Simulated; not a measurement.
# Ca on Os(0001): change of the work function, part 2 of 6

Aim: the work function of Os(0001) at several coverages of Ca (fcc site), and the dipole that each adsorbate carries.

Plane-wave DFT, PBE, built-in PAW.

So far, work function, upper face (eV): step 2 (the clean slab) 5.36.

### 3. Adsorbate added, k-mesh 5×5×1, coverage 0.111 ML

System of this step: Ca/Os(0001). The cell holds 37 atoms: 36 Os and 1 Ca. Its edges and angles: a = 8.220 Å, b = 8.220 Å, c = 27.416 Å, α = 90.0°, β = 90.0°, γ = 60.0°. Vacuum lies along c.

The clean slab as it ended is repeated in the plane and the adsorbate is set on one face; the cell's size fixes the coverage, and the k-mesh shrinks with it to keep the sampling density about even. Adsorbate and upper layers relax, since the dipole depends on the height.

The input, input.yaml:

```yaml
crystal:
  lattice:
    - [8.2200000001, 0.0, 0.0]
    - [4.11, 7.1187288192, 0.0]
    - [0.0, 0.0, 27.4162575357]
  atoms:
    - { symbol: Os, position: [0.2222222222, 0.2222222222, 0.3282723759] }
    - { symbol: Os, position: [0.0, 0.0, 0.4071755594] }
    - { symbol: Os, position: [0.2222222222, 0.2222222222, 0.4866575711] }
    - { symbol: Os, position: [0.0, 0.0, 0.563605694] }
    - { symbol: Os, position: [0.2222222222, 0.5555555556, 0.3282723759] }
    - { symbol: Os, position: [0.0, 0.3333333333, 0.4071755594] }
    - { symbol: Os, position: [0.2222222222, 0.5555555556, 0.4866575711] }
    - { symbol: Os, position: [0.0, 0.3333333333, 0.563605694] }
    - { symbol: Os, position: [0.2222222222, 0.8888888889, 0.3282723759] }
    - { symbol: Os, position: [0.0, 0.6666666667, 0.4071755594] }
    - { symbol: Os, position: [0.2222222222, 0.8888888889, 0.4866575711] }
    - { symbol: Os, position: [0.0, 0.6666666667, 0.563605694] }
    - { symbol: Os, position: [0.5555555556, 0.2222222222, 0.3282723759] }
    - { symbol: Os, position: [0.3333333333, 0.0, 0.4071755594] }
    - { symbol: Os, position: [0.5555555556, 0.2222222222, 0.4866575711] }
    - { symbol: Os, position: [0.3333333333, 0.0, 0.563605694] }
    - { symbol: Os, position: [0.5555555556, 0.5555555556, 0.3282723759] }
    - { symbol: Os, position: [0.3333333333, 0.3333333333, 0.4071755594] }
    - { symbol: Os, position: [0.5555555556, 0.5555555556, 0.4866575711] }
    - { symbol: Os, position: [0.3333333333, 0.3333333333, 0.563605694] }
    - { symbol: Os, position: [0.5555555556, 0.8888888889, 0.3282723759] }
    - { symbol: Os, position: [0.3333333333, 0.6666666667, 0.4071755594] }
    - { symbol: Os, position: [0.5555555556, 0.8888888889, 0.4866575711] }
    - { symbol: Os, position: [0.3333333333, 0.6666666667, 0.563605694] }
    - { symbol: Os, position: [0.8888888889, 0.2222222222, 0.3282723759] }
    - { symbol: Os, position: [0.6666666667, 0.0, 0.4071755594] }
    - { symbol: Os, position: [0.8888888889, 0.2222222222, 0.4866575711] }
    - { symbol: Os, position: [0.6666666667, 0.0, 0.563605694] }
    - { symbol: Os, position: [0.8888888889, 0.5555555556, 0.3282723759] }
    - { symbol: Os, position: [0.6666666667, 0.3333333333, 0.4071755594] }
    - { symbol: Os, position: [0.8888888889, 0.5555555556, 0.4866575711] }
    - { symbol: Os, position: [0.6666666667, 0.3333333333, 0.563605694] }
    - { symbol: Os, position: [0.8888888889, 0.8888888889, 0.3282723759] }
    - { symbol: Os, position: [0.6666666667, 0.6666666667, 0.4071755594] }
    - { symbol: Os, position: [0.8888888889, 0.8888888889, 0.4866575711] }
    - { symbol: Os, position: [0.6666666667, 0.6666666667, 0.563605694] }
    - { symbol: Ca, position: [0.1111111111, 0.1111111111, 0.6717276241] }
kpoints:
  mp_grid: { grid: [5, 5, 1] }
hamiltonian:
  xc: pbe
scf:
  occupations: { method: fermi_dirac, width: 0.1 }
  convergence: { dr2_threshold: 1.0e-08 }
efield:
  axis: 3
  dipole_correction: true
  ramp_position: 0.97
  ramp_width: 0.06
relax:
  f_tol: 0.02
  max_steps: 60
  constraints:
    - { sites: [0, 1, 4, 5, 8, 9, 12, 13, 16, 17, 20, 21, 24, 25, 28, 29, 32, 33] }
output:
  bader: true
  write_potential: true
  write_density: true
  volumetric_format: npy
```

Started as:

```console
dft run input.yaml --threads 4 --pin off --max-ram 12288MiB --backend cpu --events-out ev --progress --plain --runs-dir out
```

Numbers of over 12 decimals in the logs are rounded to 6 here.

The log of the run:

```text
[...]
Crystal: 37 atoms, lattice volume = 1604.288 Å³
Basis set: ecut = 420 eV, 31441 PW (Γ), exchange–correlation on 120×120×384 points (8 copies of the dense FFT grid, shifted against one another)
Bands: 352, of which v1, the nominal top of the filled ones, is band 293 counted from 1 (292 counted from 0)
Symmetry: 6 space group operations
[...]
k-points: 5 of 25 (time reversal used)
[...]
SCF iter   1: F=—  HF=-411639.887902 eV  |F-HF|=—  |Δ(HF+E_count)|=         —  Δρ=6.16e-3  dr2=1.91e0  ethr=1.77e-3  p=0.942 e·Å  D=1.06e-1 V/Å  ΔV_dip=-2.91 eV  dr2_dipole=5.52e-1  V_vac-E_F(+/−)=2.44/5.35 eV  ⟨swp⟩=9.4  Hψ=8445  notcnv=0
[...]
SCF iter  12: F=-411639.959043 eV  HF=-411639.959043 eV  |F-HF|=8.73e-10  |Δ(HF+E_count)|=  9.31e-10  Δρ=3.52e-7  dr2=7.86e-9  ethr=1.71e-12  p=0.990 e·Å  D=1.12e-1 V/Å  ΔV_dip=-3.06 eV  dr2_dipole=1.61e-9  V_vac-E_F(+/−)=2.32/5.38 eV  ⟨swp⟩=8.6  Hψ=12626  notcnv=0
SCF 1 converged in 12 iterations: F = -411639.959043 eV  dr2 = 7.86e-9
[...]
relax step   1: F+E_penalty+E_count = -411639.95904278 eV  Δ(F+E_penalty+E_count) = +0.000e0 eV  max|allowed force component| = 1.908e0 eV/Å  Δτ_max = 0.0000 Å  (12 SCF iters, accepted)
[...]
SCF iter  10: F=-411640.349590 eV  HF=-411640.349590 eV  |F-HF|=4.31e-9  |Δ(HF+E_count)|=   6.71e-8  Δρ=4.47e-7  dr2=8.27e-9  ethr=1.71e-12  p=1.044 e·Å  D=1.18e-1 V/Å  ΔV_dip=-3.23 eV  dr2_dipole=6.20e-11  V_vac-E_F(+/−)=2.16/5.38 eV  ⟨swp⟩=11.0  Hψ=12450  notcnv=0
SCF 2 converged in 10 iterations: F = -411640.349590 eV  dr2 = 8.27e-9
relax step   2: F+E_penalty+E_count = -411640.34958980 eV  Δ(F+E_penalty+E_count) = -3.905e-1 eV  max|allowed force component| = 1.597e0 eV/Å  Δτ_max = 0.1949 Å  (10 SCF iters, accepted)
SCF iter   1: F=—  HF=-411640.637569 eV  |F-HF|=—  |Δ(HF+E_count)|=         —  Δρ=3.16e-3  dr2=9.83e-1  ethr=1.08e-3  p=1.044 e·Å  D=1.18e-1 V/Å  ΔV_dip=-3.23 eV  dr2_dipole=2.38e-1  V_vac-E_F(+/−)=2.17/5.40 eV  ⟨swp⟩=7.8  Hψ=5367  notcnv=0  defer=1
[...]
SCF iter   9: F=-411640.590878 eV  HF=-411640.590878 eV  |F-HF|=4.30e-8  |Δ(HF+E_count)|=   1.70e-7  Δρ=5.48e-7  dr2=7.36e-9  ethr=1.71e-12  p=1.015 e·Å  D=1.14e-1 V/Å  ΔV_dip=-3.14 eV  dr2_dipole=1.21e-12  V_vac-E_F(+/−)=2.24/5.38 eV  ⟨swp⟩=11.0  Hψ=12478  notcnv=0
SCF 3 converged in 9 iterations: F = -411640.590878 eV  dr2 = 7.36e-9
[...]
relax step   3: F+E_penalty+E_count = -411640.59087843 eV  Δ(F+E_penalty+E_count) = -2.413e-1 eV  max|allowed force component| = 7.150e-1 eV/Å  Δτ_max = 0.1949 Å  (9 SCF iters, accepted)
[...]
relax step   4: F+E_penalty+E_count = -411640.63681177 eV  Δ(F+E_penalty+E_count) = -4.593e-2 eV  max|allowed force component| = 3.549e-1 eV/Å  Δτ_max = 0.1950 Å  (9 SCF iters, accepted)
[...]
relax step   5: F+E_penalty+E_count = -411640.64813568 eV  Δ(F+E_penalty+E_count) = -1.132e-2 eV  max|allowed force component| = 4.422e-2 eV/Å  Δτ_max = 0.0507 Å  (8 SCF iters, accepted)
SCF iter   1: F=—  HF=-411640.645537 eV  |F-HF|=—  |Δ(HF+E_count)|=         —  Δρ=1.07e-4  dr2=6.01e-4  ethr=9.96e-7  p=0.961 e·Å  D=1.08e-1 V/Å  ΔV_dip=-2.97 eV  dr2_dipole=1.26e-4  V_vac-E_F(+/−)=2.41/5.38 eV  ⟨swp⟩=3.0  Hψ=3343  notcnv=0  defer=2
[...]
SCF iter   6: F=-411640.648493 eV  HF=-411640.648493 eV  |F-HF|=1.91e-8  |Δ(HF+E_count)|=   8.42e-8  Δρ=4.33e-7  dr2=5.19e-9  ethr=1.71e-12  p=0.963 e·Å  D=1.09e-1 V/Å  ΔV_dip=-2.98 eV  dr2_dipole=9.35e-12  V_vac-E_F(+/−)=2.41/5.38 eV  ⟨swp⟩=11.0  Hψ=12437  notcnv=0
SCF 6 converged in 6 iterations: F = -411640.648493 eV  dr2 = 5.19e-9
relax step   6: F+E_penalty+E_count = -411640.64849349 eV  Δ(F+E_penalty+E_count) = -3.578e-4 eV  max|allowed force component| = 8.835e-3 eV/Å  Δτ_max = 0.0038 Å  (6 SCF iters, accepted)
NSCF: frozen V_eff on 5 k-points
[...]
SCF converged after 6 iterations
Free energy (F): -411640.648493 eV
[...]
Internal energy: -411639.611118 eV  (E = F + TS)
E sigma→0 (E₀):  -411640.129806 eV
Entropy (-TS):   -1.037376 eV (-28.037 meV/atom)
Fermi energy:    5.744556 eV
Dipole field:    D = 0.108595 V/Å  (p = 0.962787 e·Å, saw-weighted, corrected)
Work function:   Φ+ = 2.4050 eV   Φ− = 5.3823 eV
[...]
--- Forces (eV/Å), atoms counted from 1 ---
  atom   1  Os     0.00349614     0.00201850     0.55039543
  atom   2  Os     0.02481342     0.01432603    -0.52761240
  atom   3  Os    -0.00001235    -0.00000713     0.00205065
  atom   4  Os     0.00765092     0.00441726     0.00524879
  atom   5  Os     0.00592278    -0.00341952     0.53926050
  atom   6  Os     0.00000000    -0.02865206    -0.52761240
  atom   7  Os     0.00271149    -0.00156548    -0.00095224
  atom   8  Os     0.00000000    -0.00883452     0.00524879
  atom   9  Os     0.00000000    -0.00403699     0.55039543
  atom  10  Os     0.03408708    -0.01968018    -0.53308270
  atom  11  Os    -0.00000000     0.00001426     0.00205065
  atom  12  Os     0.00242423    -0.00139963     0.00146529
  atom  13  Os    -0.00000000     0.00683904     0.53926050
  atom  14  Os    -0.02481342     0.01432603    -0.52761240
  atom  15  Os    -0.00000000     0.00313096    -0.00095224
  atom  16  Os    -0.00765092     0.00441726     0.00524879
  atom  17  Os    -0.00592278    -0.00341952     0.53926050
  atom  18  Os     0.02555002     0.01475131    -0.54464296
  atom  19  Os    -0.00271149    -0.00156548    -0.00095224
  atom  20  Os     0.00014445     0.00008340    -0.00541650
  atom  21  Os     0.01472386    -0.00850082     0.51554625
  atom  22  Os     0.00000000    -0.02950263    -0.54464296
  atom  23  Os    -0.00197398     0.00113968    -0.00108898
  atom  24  Os     0.00000000    -0.00016680    -0.00541650
  atom  25  Os    -0.00349614     0.00201850     0.55039543
  atom  26  Os    -0.00000000     0.03936037    -0.53308270
  atom  27  Os     0.00001235    -0.00000713     0.00205065
  atom  28  Os    -0.00000000     0.00279926     0.00146529
  atom  29  Os    -0.00000000     0.01700165     0.51554625
  atom  30  Os    -0.02555002     0.01475131    -0.54464296
  atom  31  Os     0.00000000    -0.00227936    -0.00108898
  atom  32  Os    -0.00014445     0.00008340    -0.00541650
  atom  33  Os    -0.01472386    -0.00850082     0.51554625
  atom  34  Os    -0.03408708    -0.01968018    -0.53308270
  atom  35  Os     0.00197398     0.00113968    -0.00108898
  atom  36  Os    -0.00242423    -0.00139963     0.00146529
  atom  37  Ca    -0.00000000    -0.00000000    -0.00354458
  max |Σ_I F_I| component: 3.11e-5 eV/Å
--- Band table (eV; the first three rows and the last of 5) ---
  k-point 0: bands = [... 289 lower, 6.0284, 6.0294, 6.0294, 6.0482, 6.1032, 6.1032, 6.1399, 6.1521, ... 55 higher]
  k-point 1: bands = [... 289 lower, 5.6744, 5.7036, 5.7071, 5.7155, 5.9195, 5.9826, 6.0358, 6.0814, ... 55 higher]
  k-point 2: bands = [... 289 lower, 5.3591, 5.4674, 5.5311, 5.5599, 5.9295, 5.9835, 6.0276, 6.0671, ... 55 higher]
  k-point 4: bands = [... 289 lower, 5.3084, 5.3260, 5.5323, 5.6706, 5.6997, 5.7245, 5.7502, 5.8202, ... 55 higher]
--- Relaxed structure (6 steps of the walk, 6 accepted, 0 SCFs on fresh bases) ---
  F+E_penalty+E_count = -411640.64849349 eV   max|allowed force component| = 8.835e-3 eV/Å
  atoms:
    - { symbol: Os, position: [0.222222, 0.222222, 0.3282723759] }
    - { symbol: Os, position: [1.1111101403313757e-11, 1.1111101403313757e-11, 0.4071755594] }
    - { symbol: Os, position: [0.222191, 0.222191, 0.486283] }
    - { symbol: Os, position: [-0.00255462, -0.00255462, 0.563960] }
    - { symbol: Os, position: [0.222222, 0.555556, 0.3282723759] }
    - { symbol: Os, position: [1.1111056519297335e-11, 0.333333, 0.4071755594] }
    - { symbol: Os, position: [0.222271, 0.555531, 0.486692] }
    - { symbol: Os, position: [-0.00255462, 0.338443, 0.563960] }
    - { symbol: Os, position: [0.222222, 0.888889, 0.3282723759] }
    - { symbol: Os, position: [-2.2222279572048365e-11, 0.666667, 0.4071755594] }
    - { symbol: Os, position: [0.222191, 0.888952, 0.486283] }
    - { symbol: Os, position: [0.000368969, 0.666482, 0.563572] }
    - { symbol: Os, position: [0.555556, 0.222222, 0.3282723759] }
    - { symbol: Os, position: [0.333333, 1.1111101403313757e-11, 0.4071755594] }
    - { symbol: Os, position: [0.555531, 0.222271, 0.486692] }
    - { symbol: Os, position: [0.338443, -0.00255462, 0.563960] }
    - { symbol: Os, position: [0.555556, 0.555556, 0.3282723759] }
    - { symbol: Os, position: [0.333333, 0.333333, 0.4071755594] }
    - { symbol: Os, position: [0.555531, 0.555531, 0.486692] }
    - { symbol: Os, position: [0.333315, 0.333315, 0.563983] }
    - { symbol: Os, position: [0.555556, 0.888889, 0.3282723759] }
    - { symbol: Os, position: [0.333333, 0.666667, 0.4071755594] }
    - { symbol: Os, position: [0.555386, 0.888974, 0.486203] }
    - { symbol: Os, position: [0.333315, 0.666704, 0.563983] }
    - { symbol: Os, position: [0.888889, 0.222222, 0.3282723759] }
    - { symbol: Os, position: [0.666667, -2.222223468803194e-11, 0.4071755594] }
    - { symbol: Os, position: [0.888952, 0.222191, 0.486283] }
    - { symbol: Os, position: [0.666482, 0.000368969, 0.563572] }
    - { symbol: Os, position: [0.888889, 0.555556, 0.3282723759] }
    - { symbol: Os, position: [0.666667, 0.333333, 0.4071755594] }
    - { symbol: Os, position: [0.888974, 0.555386, 0.486203] }
    - { symbol: Os, position: [0.666704, 0.333315, 0.563983] }
    - { symbol: Os, position: [0.888889, 0.888889, 0.3282723759] }
    - { symbol: Os, position: [0.666667, 0.666667, 0.4071755594] }
    - { symbol: Os, position: [0.888974, 0.888974, 0.486203] }
    - { symbol: Os, position: [0.666482, 0.666482, 0.563572] }
    - { symbol: Ca, position: [0.111111, 0.111111, 0.652384] }
--- Bader charges: 37 sites ---
  site symbol  charge [e]  shift [e]
     0     Os     -0.0688     0.0001
     1     Os      0.0664     0.0001
     2     Os      0.0567     0.0001
     3     Os     -0.3675     0.0002
     4     Os     -0.0689     0.0001
     5     Os      0.0664     0.0001
     6     Os      0.0681     0.0001
     7     Os     -0.3675     0.0002
     8     Os     -0.0689     0.0001
     9     Os      0.0648     0.0001
    10     Os      0.0568     0.0001
    11     Os     -0.1016     0.0000
    12     Os     -0.0689     0.0001
    13     Os      0.0664     0.0001
    14     Os      0.0681     0.0001
    15     Os     -0.3675     0.0002
    16     Os     -0.0689     0.0001
    17     Os      0.0652     0.0001
    18     Os      0.0681     0.0001
    19     Os     -0.1272     0.0001
    20     Os     -0.0686     0.0001
    21     Os      0.0652     0.0001
    22     Os      0.0690     0.0001
    23     Os     -0.1273     0.0001
    24     Os     -0.0688     0.0001
    25     Os      0.0648     0.0001
    26     Os      0.0568     0.0001
    27     Os     -0.1016     0.0000
    28     Os     -0.0686     0.0001
    29     Os      0.0652     0.0001
    30     Os      0.0690     0.0001
    31     Os     -0.1273     0.0001
    32     Os     -0.0686     0.0001
    33     Os      0.0648     0.0001
    34     Os      0.0690     0.0001
    35     Os     -0.1016     0.0000
    36     Ca      1.2369     0.0005
  estimated error of the sums over rays = 5.6e-4 e
```

It took 13 min on 4 threads of Arm Neoverse V2, shared host; peak memory 8.9 GiB.

Relaxation path:

| step | energy less that of the first step (eV) | largest force component (eV/Å) |
| --- | --- | --- |
| 1 | 0.0000 | 1.9080 |
| 2 | -0.3905 | 1.5971 |
| 3 | -0.6318 | 0.7150 |
| 4 | -0.6778 | 0.3549 |
| 5 | -0.6891 | 0.0442 |
| 6 | -0.6895 | 0.0088 |

The run keeps the 6 symmetry operations that it works with, so distortions that break them were not tested.

The atoms that moved most (Å):

| atom | dx | dy | dz | length |
| --- | --- | --- | --- | --- |
| Ca37 | 0.000 | 0.000 | -0.530 | 0.530 |
| Os4 | -0.031 | -0.018 | 0.010 | 0.038 |
| Os8 | 0.000 | 0.036 | 0.010 | 0.038 |
| Os16 | 0.031 | -0.018 | 0.010 | 0.038 |
| Os23 | -0.001 | 0.001 | -0.012 | 0.013 |
| Os31 | 0.000 | -0.001 | -0.012 | 0.013 |
| Os35 | 0.001 | 0.001 | -0.012 | 0.013 |
| Os20 | 0.000 | 0.000 | 0.010 | 0.010 |

The relaxed structure:

```cif
data_structure
_symmetry_space_group_name_H-M 'P 1'
_symmetry_Int_Tables_number 1
_cell_length_a 8.2200
_cell_length_b 8.2200
_cell_length_c 27.4163
_cell_angle_alpha 90.000
_cell_angle_beta 90.000
_cell_angle_gamma 60.000
_cell_volume 1604.29
loop_
_atom_site_label
_atom_site_type_symbol
_atom_site_fract_x
_atom_site_fract_y
_atom_site_fract_z
_atom_site_occupancy
Os1 Os 0.22222 0.22222 0.32827 1
Os2 Os 0.00000 0.00000 0.40718 1
Os3 Os 0.22219 0.22219 0.48628 1
Os4 Os 0.99745 0.99745 0.56396 1
Os5 Os 0.22222 0.55556 0.32827 1
Os6 Os 0.00000 0.33333 0.40718 1
Os7 Os 0.22227 0.55553 0.48669 1
Os8 Os 0.99745 0.33844 0.56396 1
Os9 Os 0.22222 0.88889 0.32827 1
Os10 Os 0.00000 0.66667 0.40718 1
Os11 Os 0.22219 0.88895 0.48628 1
Os12 Os 0.00037 0.66648 0.56357 1
Os13 Os 0.55556 0.22222 0.32827 1
Os14 Os 0.33333 0.00000 0.40718 1
Os15 Os 0.55553 0.22227 0.48669 1
Os16 Os 0.33844 0.99745 0.56396 1
Os17 Os 0.55556 0.55556 0.32827 1
Os18 Os 0.33333 0.33333 0.40718 1
Os19 Os 0.55553 0.55553 0.48669 1
Os20 Os 0.33331 0.33331 0.56398 1
Os21 Os 0.55556 0.88889 0.32827 1
Os22 Os 0.33333 0.66667 0.40718 1
Os23 Os 0.55539 0.88897 0.48620 1
Os24 Os 0.33331 0.66670 0.56398 1
Os25 Os 0.88889 0.22222 0.32827 1
Os26 Os 0.66667 0.00000 0.40718 1
Os27 Os 0.88895 0.22219 0.48628 1
Os28 Os 0.66648 0.00037 0.56357 1
Os29 Os 0.88889 0.55556 0.32827 1
Os30 Os 0.66667 0.33333 0.40718 1
Os31 Os 0.88897 0.55539 0.48620 1
Os32 Os 0.66670 0.33331 0.56398 1
Os33 Os 0.88889 0.88889 0.32827 1
Os34 Os 0.66667 0.66667 0.40718 1
Os35 Os 0.88897 0.88897 0.48620 1
Os36 Os 0.66648 0.66648 0.56357 1
Ca37 Ca 0.11111 0.11111 0.65238 1
```

This step gave:

* energy at zero smearing: -411640.1298 eV
* work function, upper face: 2.405 eV
* work function, lower face: 5.382 eV
* dipole along the normal: 0.9628 e·Å
* step between the vacuum levels: -2.977 eV

Running mean over 2.16323 Å of the planar mean; the ramp of the sawtooth is left out. The electron's electrostatic potential energy less the Fermi level by z:

z (Å), electron's electrostatic potential energy less the Fermi level (eV) and a bar from the least value:
```
        4        5.4 ##############################
        5        5.4 ##############################
        6        5.3 ##############################
        7        4.1 ############################
        8       -5.1 #############
        9      -12.3 ##
       10      -12.8 #
       11      -13.0 
       12      -13.0 #
       13      -13.1 
       14      -13.3 
       15      -12.9 #
       16      -10.1 #####
       17       -0.6 ####################
       18        1.8 ########################
       19        1.9 ########################
       20        2.3 #########################
       21        2.4 #########################
       22        2.4 #########################
       23        2.4 #########################
       24        2.4 #########################
```

The relaxation took 6 steps and lowered the energy by 0.69 eV; the largest force on the free atoms ends at 0.0088 eV/Å.

The covered face has 2.41 eV, -2.95 eV against the clean one; the bare back face has moved by -0.00 eV, a measure of how thin the slab is.

[end of part 2 of 6]

[Logs are printed without paths, hosts, clocks, repeated set-up lines and the standing remarks that a program may print on its own settings, such as how far it seeks lower states.]

[Hosts, paths, dates, database ids (printed as entryN), source tags and the programs' standing remarks are cut or masked in the printed files.]

[Maps of the electrostatic potential energy from the program leave out the sawtooth potential of an applied field or a dipole correction, so their vacuum need not be flat; planar profiles and work functions include it.]
